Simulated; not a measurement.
# La on Ni(100): change of the work function

How does one ordered layer of La (hollow site) change the work function of Ni(100), and what dipole does each adsorbate carry?

Program: an electronic-structure code. Level of theory: plane-wave DFT, PBE, built-in PAW. Results are calculated unless marked as measured.

## (1) Set-up

The cell holds 4 atoms: 4 Ni. Cell: a = 2.489 Å, b = 2.489 Å, c = 23.280 Å, α = 90.0°, β = 90.0°, γ = 90.0°. Vacuum lies along c.

Structure file:

```cif
data_structure
_symmetry_space_group_name_H-M 'P 1'
_symmetry_Int_Tables_number 1
_cell_length_a 2.4890
_cell_length_b 2.4890
_cell_length_c 23.2800
_cell_angle_alpha 90.000
_cell_angle_beta 90.000
_cell_angle_gamma 90.000
_cell_volume 144.22
loop_
_atom_site_label
_atom_site_type_symbol
_atom_site_fract_x
_atom_site_fract_y
_atom_site_fract_z
_atom_site_occupancy
Ni1 Ni 0.50000 0.50000 0.38660 1
Ni2 Ni 0.00000 0.00000 0.46220 1
Ni3 Ni 0.50000 0.50000 0.53780 1
Ni4 Ni 0.00000 0.00000 0.61340 1
```

## (2) The clean slab

The bare slab comes first, as the zero from which every change is counted. The two lowest layers are held at bulk places and the upper ones relax. The dipole correction removes the false field that a one-sided slab makes across the periodic vacuum, so each face gets a flat vacuum level of its own.

input.yaml reads:

```yaml
crystal:
  lattice:
    - [2.4890158698, 0.0, 0.0]
    - [0.0, 2.4890158698, 0.0]
    - [0.0, 0.0, 23.28]
  atoms:
    - { symbol: Ni, position: [0.5, 0.5, 0.3865979381], spin: 0.7 }
    - { symbol: Ni, position: [0.0, 0.0, 0.4621993127], spin: 0.7 }
    - { symbol: Ni, position: [0.5, 0.5, 0.5378006873], spin: 0.7 }
    - { symbol: Ni, position: [0.0, 0.0, 0.6134020619], spin: 0.7 }
magnetization:
  spin_polarized: true
kpoints:
  mp_grid: { grid: [12, 12, 1] }
hamiltonian:
  xc: pbe
scf:
  occupations: { method: fermi_dirac, width: 0.1 }
  convergence: { dr2_threshold: 1.0e-08 }
efield:
  axis: 3
  dipole_correction: true
  ramp_position: 0.97
  ramp_width: 0.06
relax:
  f_tol: 0.02
  max_steps: 60
  constraints: [{ sites: [0, 1] }]
output:
  write_potential: true
  write_density: true
  volumetric_format: npy
```

Started as:

```
$ dft run input.yaml --threads 4 --pin off --max-ram 12288MiB --backend cpu --events-out ev --progress --plain --runs-dir out
```

Numbers of over 12 decimals in the logs are rounded to 6 here.

The program printed:

```text
Engine: dft, x86_64-unknown-linux-gnu
Pseudopotentials: kind: paw
Pseudopotential: Ni, paw, valence charge 18, recommended cutoff 420 eV (normal), Ni.paw
Functional definition: PBE
  parameter kappa = 0.804
  parameter beta = 0.066725
  exchange = pbe_x(kappa = kappa, mu = beta*pi^2/3)
  correlation = pbe_c(beta = beta)
Crystal: 4 atoms, lattice volume = 144.224 Å³
Basis set: ecut = 420 eV, 2797 PW (Γ), exchange–correlation on 36×36×320 points (8 copies of the dense FFT grid, shifted against one another)
Bands: 45, of which v1, the nominal top of the filled ones, is band 36 counted from 1 (35 counted from 0)
Symmetry: 8 space group operations
k-points: 28 of 144
Non-local potential: Ni, projectors of the file, l = 0: 3, l = 1: 2, l = 2: 3, l = 3: 1
PAW form: soft (Blöchl's): semilocal exchange-correlation on the pseudo side does not see the compensation charge
PAW one-centre angular grid: Ni, 590 points (default); XC on 64 Gauss nodes
Initial density: superposition of atomic densities (neutral atoms: chi_scale 0, normalization atom)
Starting moments: Σ|m| = 2.8 μB on 4 of 4 sites
Initial wavefunctions: pseudopotential atomic-orbital guess
Functional: x = pbe(κ = 0.804, μ = 0.219515), c = pbe(β = 0.066725)
SCF iter   1: F=—  HF=-23353.273585 eV  |F-HF|=—  |Δ(HF+E_count)|=         —  Δρ=2.27e-2 (↑1.48e-2 ↓2.27e-2)  dr2=3.71e0  dr2_m=2.44e-1  M=2.982 μB ∫|m|=3.119 μB  β_m=1.00  ethr=3.10e-3  p=0.000 e·Å  D=1.30e-14 V/Å  ΔV_dip=-0.00 eV  dr2_dipole=1.59e-8  V_vac-E_F(+/−)=7.12/7.12 eV  ⟨swp⟩=12.1  Hψ=13190  notcnv=0  defer=20
Mixer restart at iter 1: flushing history
efield: sawtooth ramp at fractional position 0.9700 (set: `efield.ramp_position`, or a place that a band, a saddle search or an elastic batch's reference lends), width 0.0600; the density the first Hamiltonian is built on has a dipole p = 0.000 e·Å; the dipole correction subtracts the counter field D = 1.30e-14 V/Å, which shifts the + side's vacuum level by -0.00 eV against the − side's; the planar-averaged density in the ramp window peaks in size at 2.1e-5 e/Å³
preconditioner: auto → LDOS  [metal: Δε(μ)=0.011 eV  Ē_g=6.947 eV  σ=0.100 eV  W_gap=0.03  n_scr=18 (ndim 8)  ℏωp=19.6 eV  f_vac=0.627  D(μ)=8.52/eV (n_scr^D=84)]
spin=Collinear: LDOS preconditioning applied to the charge; magnetization (m = ρ↑ − ρ↓) channel mixes plain (no charge-response kernel on spin).
SCF iter   2: F=—  HF=-23353.965802 eV  |F-HF|=—  |Δ(HF+E_count)|=   6.92e-1  Δρ=1.21e-2 (↑1.21e-2 ↓9.33e-3)  dr2=7.32e-1  dr2_m=5.55e-3  M=2.942 μB ∫|m|=3.205 μB  β_m=0.33  ethr=3.10e-3  p=-0.000 e·Å  D=-5.03e-4 V/Å  ΔV_dip=0.01 eV  dr2_dipole=3.44e-4  V_vac-E_F(+/−)=6.25/6.24 eV  ⟨swp⟩=2.6  Hψ=4391  notcnv=0  defer=71
density mixer auto → msr1: a metal under ldos (density of states about μ 3.98 of a free-electron gas's, 18 screened modes)
SCF iter   3: F=—  HF=-23355.551918 eV  |F-HF|=—  |Δ(HF+E_count)|=    1.59e0  Δρ=4.88e-3 (↑4.88e-3 ↓4.71e-3)  dr2=1.34e-1  dr2_m=2.77e-3  M=2.939 μB ∫|m|=3.247 μB  β_m=0.46  ethr=1.02e-3  p=0.000 e·Å  D=3.80e-5 V/Å  ΔV_dip=-0.00 eV  dr2_dipole=3.40e-4  V_vac-E_F(+/−)=5.73/5.73 eV  ⟨swp⟩=3.0  Hψ=4152  notcnv=0  defer=71
SCF iter   4: F=—  HF=-23356.854318 eV  |F-HF|=—  |Δ(HF+E_count)|=         —  Δρ=5.23e-3 (↑4.55e-3 ↓5.23e-3)  dr2=8.94e-2  dr2_m=2.31e-3  M=2.908 μB ∫|m|=3.268 μB  β_m=0.46  ethr=1.86e-4  p=0.000 e·Å  D=3.25e-4 V/Å  ΔV_dip=-0.01 eV  dr2_dipole=2.72e-4  V_vac-E_F(+/−)=5.25/5.26 eV  ⟨swp⟩=3.1  Hψ=4802  notcnv=0  defer=73
SCF iter   5: F=—  HF=-23357.159715 eV  |F-HF|=—  |Δ(HF+E_count)|=   3.05e-1  Δρ=4.07e-3 (↑1.37e-3 ↓4.07e-3)  dr2=2.79e-2  dr2_m=4.11e-3  M=2.834 μB ∫|m|=3.203 μB  β_m=0.73  ethr=1.24e-4  p=0.000 e·Å  D=4.54e-4 V/Å  ΔV_dip=-0.01 eV  dr2_dipole=8.32e-6  V_vac-E_F(+/−)=5.09/5.10 eV  ⟨swp⟩=2.2  Hψ=4058  notcnv=0  defer=82
SCF iter   6: F=—  HF=-23357.242206 eV  |F-HF|=—  |Δ(HF+E_count)|=   8.25e-2  Δρ=3.24e-3 (↑1.11e-3 ↓3.24e-3)  dr2=1.63e-2  dr2_m=1.92e-3  M=2.757 μB ∫|m|=3.129 μB  β_m=0.87  ethr=3.88e-5  p=0.000 e·Å  D=5.28e-6 V/Å  ΔV_dip=-0.00 eV  dr2_dipole=5.76e-6  V_vac-E_F(+/−)=4.96/4.96 eV  ⟨swp⟩=2.1  Hψ=4145  notcnv=0  defer=90
SCF iter   7: F=—  HF=-23357.242451 eV  |F-HF|=—  |Δ(HF+E_count)|=   2.45e-4  Δρ=1.82e-3 (↑1.56e-3 ↓1.82e-3)  dr2=9.87e-3  dr2_m=8.37e-5  M=2.755 μB ∫|m|=3.127 μB  β_m=0.66  ethr=2.26e-5  p=0.000 e·Å  D=3.27e-4 V/Å  ΔV_dip=-0.01 eV  dr2_dipole=7.53e-5  V_vac-E_F(+/−)=4.88/4.89 eV  ⟨swp⟩=2.4  Hψ=4725  notcnv=0  defer=98
SCF iter   8: F=—  HF=-23357.240247 eV  |F-HF|=—  |Δ(HF+E_count)|=   2.20e-3  Δρ=2.55e-4 (↑1.49e-4 ↓2.55e-4)  dr2=1.70e-4  dr2_m=2.56e-5  M=2.755 μB ∫|m|=3.126 μB  β_m=0.74  ethr=1.37e-5  p=-0.000 e·Å  D=-1.23e-5 V/Å  ΔV_dip=0.00 eV  dr2_dipole=2.02e-6  V_vac-E_F(+/−)=4.91/4.91 eV  ⟨swp⟩=2.0  Hψ=3863  notcnv=0  defer=95
SCF iter   9: F=—  HF=-23357.240285 eV  |F-HF|=—  |Δ(HF+E_count)|=   3.76e-5  Δρ=2.28e-4 (↑1.75e-4 ↓2.28e-4)  dr2=8.95e-5  dr2_m=2.42e-5  M=2.752 μB ∫|m|=3.123 μB  β_m=0.72  ethr=2.35e-7  p=0.000 e·Å  D=1.30e-4 V/Å  ΔV_dip=-0.00 eV  dr2_dipole=5.69e-6  V_vac-E_F(+/−)=4.89/4.89 eV  ⟨swp⟩=3.1  Hψ=5271  notcnv=0  defer=95
SCF iter  10: F=—  HF=-23357.240274 eV  |F-HF|=—  |Δ(HF+E_count)|=   1.09e-5  Δρ=1.36e-4 (↑1.03e-4 ↓1.36e-4)  dr2=4.25e-5  dr2_m=4.06e-6  M=2.751 μB ∫|m|=3.123 μB  β_m=0.67  ethr=1.24e-7  p=-0.000 e·Å  D=-5.54e-5 V/Å  ΔV_dip=0.00 eV  dr2_dipole=1.87e-7  V_vac-E_F(+/−)=4.88/4.88 eV  ⟨swp⟩=2.4  Hψ=4528  notcnv=0  defer=95
SCF iter  11: F=—  HF=-23357.240265 eV  |F-HF|=—  |Δ(HF+E_count)|=   9.06e-6  Δρ=4.37e-5 (↑3.22e-5 ↓4.37e-5)  dr2=6.03e-6  dr2_m=2.14e-7  M=2.751 μB ∫|m|=3.123 μB  β_m=0.74  ethr=5.90e-8  p=-0.000 e·Å  D=-1.22e-5 V/Å  ΔV_dip=0.00 eV  dr2_dipole=2.15e-7  V_vac-E_F(+/−)=4.88/4.88 eV  ⟨swp⟩=2.0  Hψ=3372  notcnv=0  defer=95
SCF iter  12: F=—  HF=-23357.240265 eV  |F-HF|=—  |Δ(HF+E_count)|=   8.19e-7  Δρ=7.77e-6 (↑5.13e-6 ↓7.77e-6)  dr2=2.11e-7  dr2_m=3.20e-8  M=2.751 μB ∫|m|=3.123 μB  β_m=0.71  ethr=8.37e-9  p=-0.000 e·Å  D=-5.47e-7 V/Å  ΔV_dip=0.00 eV  dr2_dipole=4.75e-9  V_vac-E_F(+/−)=4.88/4.88 eV  ⟨swp⟩=2.5  Hψ=4581  notcnv=0  defer=95
SCF iter  13: F=—  HF=-23357.240266 eV  |F-HF|=—  |Δ(HF+E_count)|=   2.52e-7  Δρ=4.71e-6 (↑3.26e-6 ↓4.71e-6)  dr2=1.09e-8  dr2_m=1.71e-8  M=2.751 μB ∫|m|=3.123 μB  β_m=0.85  ethr=2.92e-10  p=-0.000 e·Å  D=-2.03e-7 V/Å  ΔV_dip=0.00 eV  dr2_dipole=1.17e-10  V_vac-E_F(+/−)=4.88/4.88 eV  ⟨swp⟩=2.6  Hψ=4044  notcnv=0  defer=95
[...]
spin=Collinear: LDOS preconditioning applied to the charge; magnetization (m = ρ↑ − ρ↓) channel mixes plain (no charge-response kernel on spin).
SCF iter   2: F=—  HF=-23357.251606 eV  |F-HF|=—  |Δ(HF+E_count)|=   2.09e-3  Δρ=4.93e-4 (↑4.93e-4 ↓4.31e-4)  dr2=2.42e-3  dr2_m=1.26e-5  M=2.753 μB ∫|m|=3.125 μB  β_m=0.33  ethr=1.74e-5  p=0.001 e·Å  D=8.92e-4 V/Å  ΔV_dip=-0.02 eV  dr2_dipole=6.01e-4  V_vac-E_F(+/−)=4.85/4.87 eV  ⟨swp⟩=2.0  Hψ=4020  notcnv=0  defer=97
density mixer auto → msr1: a metal under ldos (density of states about μ 3.61 of a free-electron gas's, 18 screened modes)
SCF iter   3: F=—  HF=-23357.251435 eV  |F-HF|=—  |Δ(HF+E_count)|=   1.70e-4  Δρ=4.88e-4 (↑4.88e-4 ↓2.49e-4)  dr2=7.45e-4  dr2_m=9.23e-5  M=2.753 μB ∫|m|=3.125 μB  β_m=0.45  ethr=3.36e-6  p=0.001 e·Å  D=1.05e-3 V/Å  ΔV_dip=-0.02 eV  dr2_dipole=1.32e-4  V_vac-E_F(+/−)=4.85/4.87 eV  ⟨swp⟩=1.7  Hψ=2899  notcnv=0  defer=97
SCF iter   4: F=—  HF=-23357.251505 eV  |F-HF|=—  |Δ(HF+E_count)|=   7.02e-5  Δρ=2.40e-4 (↑2.32e-4 ↓2.40e-4)  dr2=9.17e-5  dr2_m=6.33e-5  M=2.751 μB ∫|m|=3.123 μB  β_m=0.53  ethr=1.03e-6  p=0.000 e·Å  D=5.67e-4 V/Å  ΔV_dip=-0.01 eV  dr2_dipole=1.16e-5  V_vac-E_F(+/−)=4.86/4.88 eV  ⟨swp⟩=1.7  Hψ=3009  notcnv=0  defer=97
SCF iter   5: F=—  HF=-23357.251553 eV  |F-HF|=—  |Δ(HF+E_count)|=   4.73e-5  Δρ=1.13e-4 (↑1.13e-4 ↓1.13e-4)  dr2=1.01e-5  dr2_m=1.59e-5  M=2.750 μB ∫|m|=3.121 μB  β_m=0.77  ethr=1.27e-7  p=0.000 e·Å  D=2.75e-4 V/Å  ΔV_dip=-0.01 eV  dr2_dipole=3.83e-6  V_vac-E_F(+/−)=4.88/4.88 eV  ⟨swp⟩=2.0  Hψ=4028  notcnv=0  defer=97
SCF iter   6: F=—  HF=-23357.251569 eV  |F-HF|=—  |Δ(HF+E_count)|=   1.68e-5  Δρ=7.85e-5 (↑5.66e-5 ↓7.85e-5)  dr2=3.06e-5  dr2_m=6.48e-7  M=2.749 μB ∫|m|=3.121 μB  β_m=0.66  ethr=1.40e-8  p=0.000 e·Å  D=1.79e-5 V/Å  ΔV_dip=-0.00 eV  dr2_dipole=5.26e-6  V_vac-E_F(+/−)=4.88/4.88 eV  ⟨swp⟩=2.9  Hψ=5189  notcnv=0  defer=97
SCF iter   7: F=—  HF=-23357.251567 eV  |F-HF|=—  |Δ(HF+E_count)|=   2.71e-6  Δρ=2.42e-5 (↑2.42e-5 ↓2.06e-5)  dr2=3.45e-6  dr2_m=1.89e-7  M=2.749 μB ∫|m|=3.120 μB  β_m=0.58  ethr=1.40e-8  p=0.000 e·Å  D=3.64e-5 V/Å  ΔV_dip=-0.00 eV  dr2_dipole=8.56e-7  V_vac-E_F(+/−)=4.88/4.88 eV  ⟨swp⟩=2.1  Hψ=4400  notcnv=0  defer=97
SCF iter   8: F=—  HF=-23357.251567 eV  |F-HF|=—  |Δ(HF+E_count)|=   1.67e-7  Δρ=1.64e-5 (↑7.45e-6 ↓1.64e-5)  dr2=4.31e-7  dr2_m=7.81e-8  M=2.749 μB ∫|m|=3.120 μB  β_m=0.56  ethr=4.79e-9  p=0.000 e·Å  D=4.07e-5 V/Å  ΔV_dip=-0.00 eV  dr2_dipole=1.84e-8  V_vac-E_F(+/−)=4.88/4.88 eV  ⟨swp⟩=2.3  Hψ=3809  notcnv=0  defer=97
SCF iter   9: F=—  HF=-23357.251567 eV  |F-HF|=—  |Δ(HF+E_count)|=   2.07e-7  Δρ=6.24e-6 (↑6.24e-6 ↓5.99e-6)  dr2=8.24e-8  dr2_m=2.06e-8  M=2.748 μB ∫|m|=3.120 μB  β_m=0.54  ethr=5.99e-10  p=0.000 e·Å  D=3.78e-5 V/Å  ΔV_dip=-0.00 eV  dr2_dipole=2.68e-9  V_vac-E_F(+/−)=4.88/4.88 eV  ⟨swp⟩=2.8  Hψ=4697  notcnv=0  defer=97
SCF iter  10: F=—  HF=-23357.251567 eV  |F-HF|=—  |Δ(HF+E_count)|=   6.06e-9  Δρ=4.09e-6 (↑1.46e-6 ↓4.09e-6)  dr2=1.13e-8  dr2_m=8.02e-9  M=2.748 μB ∫|m|=3.120 μB  β_m=0.58  ethr=1.14e-10  p=0.000 e·Å  D=4.37e-5 V/Å  ΔV_dip=-0.00 eV  dr2_dipole=1.51e-10  V_vac-E_F(+/−)=4.88/4.88 eV  ⟨swp⟩=2.6  Hψ=4355  notcnv=0  defer=97
SCF iter  11: F=—  HF=-23357.251567 eV  |F-HF|=—  |Δ(HF+E_count)|=   2.98e-8  Δρ=1.39e-6 (↑1.36e-6 ↓1.39e-6)  dr2=4.67e-9  dr2_m=1.47e-9  M=2.748 μB ∫|m|=3.120 μB  β_m=0.55  ethr=1.57e-11  p=0.000 e·Å  D=4.29e-5 V/Å  ΔV_dip=-0.00 eV  dr2_dipole=9.22e-10  V_vac-E_F(+/−)=4.88/4.88 eV  ⟨swp⟩=2.4  Hψ=4329  notcnv=0  defer=97
SCF iter  12: F=-23357.251567 eV  HF=-23357.251567 eV  |F-HF|=5.60e-10  |Δ(HF+E_count)|=  4.58e-10  Δρ=7.54e-7 (↑2.53e-7 ↓7.54e-7)  dr2=3.21e-9  dr2_m=1.72e-10  M=2.748 μB ∫|m|=3.120 μB  ethr=6.48e-12  p=0.000 e·Å  D=4.46e-5 V/Å  ΔV_dip=-0.00 eV  dr2_dipole=5.72e-10  V_vac-E_F(+/−)=4.88/4.88 eV  ⟨swp⟩=6.8  Hψ=16910  notcnv=0
SCF 3 converged in 12 iterations: F = -23357.251567 eV  dr2 = 3.21e-9
  greatest PAW one-centre occupation: 1.001 electrons in one spin orbital (limit 2), on the Ni atom at site 3 (counted from 0), in its partial waves of l = 1
relax step   3: F+E_penalty+E_count = -23357.25156682 eV  Δ(F+E_penalty+E_count) = -4.782e-3 eV  max|allowed force component| = 1.642e-2 eV/Å  Δτ_max = 0.0268 Å  (12 SCF iters, accepted)
NSCF: frozen V_eff on 28 k-points
the band table was solved once a step of the walk had ended and its energy, with any forces and stress, was formed, with the checks that follow a solve (14609 applications of the Hamiltonian). They found nothing against the state; the energy, forces and stress were not computed again (output.eigenvalues in the input reference)
WARN: The output density's exchange-correlation potential varies sharply where the density is thin. Do not read a vacuum level from v_tot or v_xc, or from such a field of the output density. On a cell that repeats whose density bears no net charge and no dipole along the vacuum's axis use v_es (v_loc + v_h of the components); under efield.dipole_correction with no amplitude use v_es + v_field, which holds any externa [...]
SCF converged after 12 iterations
Magnetization: 2.7484 μB (37.3742 up, 34.6258 down)
Absolute magnetization: 3.1226 μB (∫|ρ↑−ρ↓|, with the PAW one-centre terms)
Spin contamination: 0.0390 ħ² per cell (⟨S²⟩ above its minimum at these occupations)
Per-site moments (μB) at R_I (Å): [(0.762882, 1.026719), (0.693008, 1.026719), (0.696430, 1.007501), (0.757958, 1.007501)]
Free energy (F): -23357.251567 eV
Harris-Foulkes:  -23357.251567 eV  (|F-HF|=5.60e-10)
Internal energy: -23357.011351 eV  (E = F + TS)
E sigma→0 (E₀):  -23357.131459 eV
Entropy (-TS):   -0.240216 eV (-60.054 meV/atom)
Fermi energy:    2.140071 eV
Dipole field:    D = 0.000007 V/Å  (p = 0.000005 e·Å, saw-weighted, corrected)
Work function:   Φ+ = 4.8828 eV   Φ− = 4.8830 eV
Levels:          The Fermi level and band energies are counted from a zero that moves with the ramp; work functions are not
--- Per-component energies (eV) ---
  E_band       = -2276.906267
  E_kinetic    = 1125.839487
  E_local      = -160320.654269  (includes V_loc(G=0)·N_el)
  E_nonlocal   = 2550.732759
  E_hartree    = 78456.120508
  E_xc         = -335.347079
  E_vxc        = -432.080347  (∫ρ·V_xc dr)
  E_paw        = -6525.524457  (= ΣΔE_a)
  E_vpaw       = -2112.983692  (= ΣTr[D̂ρ^β])
  E_aug_tail   = 0.002110  (compensation charges beyond the density's cutoff)
  E_efield     = 0.000000  (sawtooth field / dipole correction)
  E_vefield    = 0.000003  (∫n·V_field dr)
  E_ewald      = 61691.819590
  E_smearing   = -0.240216  (= −TS)
  E_closure    = 0.000000  (closes the sum)
  Σ components = -23357.251567   (vs F -23357.251567, Δ=0.00e0)
--- Forces (eV/Å), atoms counted from 1 ---
  atom   1  Ni    -0.00000000     0.00000000     0.33191392
  atom   2  Ni     0.00000000     0.00000000    -0.32932453
  atom   3  Ni    -0.00000000     0.00000000    -0.01642063
  atom   4  Ni     0.00000000     0.00000000     0.01384329
  max |Σ_I F_I| component: 1.20e-5 eV/Å
--- Band table (eV; the first three rows and the last of 56) ---
  k-point 0 ↑: bands = [... 32 lower, 1.1728, 1.2119, 1.2119, 1.4613, 1.5649, 1.5845, 1.5845, 2.2601, ... 5 higher]
  k-point 1 ↑: bands = [... 32 lower, 0.9720, 1.0134, 1.3137, 1.3535, 1.3948, 1.5289, 1.6083, 2.6289, ... 5 higher]
  k-point 2 ↑: bands = [... 32 lower, 0.8601, 0.8667, 1.2735, 1.3092, 1.4367, 1.5181, 1.6057, 3.3597, ... 5 higher]
  k-point 27 ↓: bands = [... 32 lower, 2.4956, 2.5557, 2.7827, 2.8183, 5.6265, 5.6265, 8.0826, 8.0826, ... 5 higher]
--- Relaxed structure (3 steps of the walk, 3 accepted, 0 SCFs on fresh bases) ---
  F+E_penalty+E_count = -23357.25156682 eV   max|allowed force component| = 1.642e-2 eV/Å
  atoms:
    - { symbol: Ni, position: [0.5, 0.5, 0.386598] }
    - { symbol: Ni, position: [0.0, 0.0, 0.4621993127] }
    - { symbol: Ni, position: [0.5, 0.5, 0.538752] }
    - { symbol: Ni, position: [0, 0.0, 0.611496] }
```

Wall time 57 s (4 threads of Intel Xeon Platinum 8259CL at 2.50GHz (Skylake/Cascade Lake), shared host); peak memory 0.7 GiB; 3.5 min of CPU time.

The steps of the relaxation:

```tsv
step	energy less that of the first step (eV)	largest force component (eV/Å)
1	0.0000	0.3940
2	-0.0065	0.2673
3	-0.0113	0.0164
```

Forces are held to the 8 operations that the run works with; a distortion that breaks them can't arise in this run.

The atoms that moved most (Å):

```tsv
atom	dx	dy	dz	length
Ni4	0.000	0.000	-0.044	0.044
Ni3	0.000	0.000	0.022	0.022
```

Final coordinates:

```xyz
4
Lattice="2.4890 0.0000 0.0000 0.0000 2.4890 0.0000 0.0000 0.0000 23.2800" Properties=species:S:1:pos:R:3
Ni    1.2445    1.2445    9.0000
Ni    0.0000    0.0000   10.7600
Ni    1.2445    1.2445   12.5422
Ni    0.0000    0.0000   14.2356
```

This step gave:

| Property | Result |
| --- | --- |
| energy at zero smearing | -23357.1315 eV |
| total moment | 2.748 μB |
| site moments | 0.7629, 0.6930, 0.6964, 0.7580 μB |
| work function, upper face | 4.883 eV |
| dipole along the normal | 5.34e-6 e·Å |

Running mean over 1.76 Å of the planar mean; the ramp of the sawtooth is left out. The electron's electrostatic potential energy less the Fermi level by z:

```tsv
z (Å)	electron's electrostatic potential energy less the Fermi level (eV)
3.0	4.88
3.5	4.88
4.0	4.88
4.5	4.88
5.0	4.88
5.5	4.87
6.0	4.84
6.5	4.74
7.0	4.38
7.5	2.92
8.0	-1.70
8.5	-7.37
9.0	-9.86
9.5	-10.2
10.0	-10.3
10.5	-10.3
11.0	-10.3
11.5	-10.1
12.0	-10.2
12.5	-10.4
13.0	-10.9
13.5	-11.0
14.0	-10.5
14.5	-9.08
15.0	-4.60
15.5	1.15
16.0	3.97
16.5	4.63
17.0	4.81
17.5	4.86
18.0	4.88
18.5	4.88
19.0	4.88
19.5	4.88
20.0	4.88
```

Site moment by atom:

```tsv
atom	site moment (μB)
Ni1	0.763
Ni2	0.693
Ni3	0.696
Ni4	0.758
```

The relaxation took 3 steps and lowered the energy by 0.011 eV; the largest force on the free atoms ends at 0.016 eV/Å.

The work function of the upper face is 4.88 eV.

(Part 1 of 5 ends here.)

[Logs are printed without paths, hosts, clocks, repeated set-up lines and the standing remarks that a program may print on its own settings, such as how far it seeks lower states.]

[Hosts, paths, dates, database ids (printed as entryN), source tags and the programs' standing remarks are cut or masked in the printed files.]

[Maps of the electrostatic potential energy from the program leave out the sawtooth potential of an applied field or a dipole correction, so their vacuum need not be flat; planar profiles and work functions include it.]
